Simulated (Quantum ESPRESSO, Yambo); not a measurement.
An input for Yambo 5.3.0 (CF (chair-type functionalised monolayer)):

```
optics
bss
bse
em1s
dipoles
rim_cut
rim_w
RandQpts= 3000000
RandGvec= 100 RL
CUTGeo= "slab z"
RandGvecW= 9 RL
Chimod= "HARTREE"
BSKmod= "SEX"
BSEmod= "resonant"
BSSmod= "d"
BSENGexx= 30 Ry
BSENGBlk= 4 Ry
% BSEQptR
 1 | 1 |
%
% BSEBands
 8 | 13 |
%
% BEnRange
 0 | 11 | eV
%
% BDmRange
 0.1 | 0.1 | eV
%
BEnSteps= 111
% BLongDir
 1 | 0 | 0 |
%
% BndsRnXs
 1 | 21 |
%
NGsBlkXs= 4 Ry
% LongDrXs
 1 | 1 | 0 |
%
% KfnQP_E
 3.776 | 1.0 | 1.0 |
%
WRbsWF
```

```sh
OMP_NUM_THREADS=1 mpirun -n 4 yambo -F bse10.in -J bse10 -C bse10 > bse10.log
```

The stored states that it reads are on a 12×12×1 mesh. The cell holds 4 atoms: 2 C and 2 F. Cell: a = 2.606 Å, b = 2.606 Å, c = 15.000 Å, α = 90.0°, β = 90.0°, γ = 120.0°. Vacuum lies along c.

**Question.** How long will it take on 4 MPI ranks of Arm Neoverse V2, shared host, and how much memory?

It took 77 s; on shared hardware allow 38 s to 2.6 min. Peak host memory was 2.1 GiB.

The kernel grows as the square of the matrix size, and full diagonalisation as its cube.

[Paths, hosts, dates, memory and timing lines, banners, echoed tables and standing remarks are left out of the program output.]

[Logs are printed without paths, hosts, clocks, repeated set-up lines and the standing remarks that a program may print on its own settings, such as how far it seeks lower states.]

[Runs of the session that timed out or met a known fault of the program may be left out.]

[Hosts, paths, dates, database ids (printed as entryN), source tags and the programs' standing remarks are cut or masked in the printed files.]

[This study's Quantum ESPRESSO runs used version 7.5.]
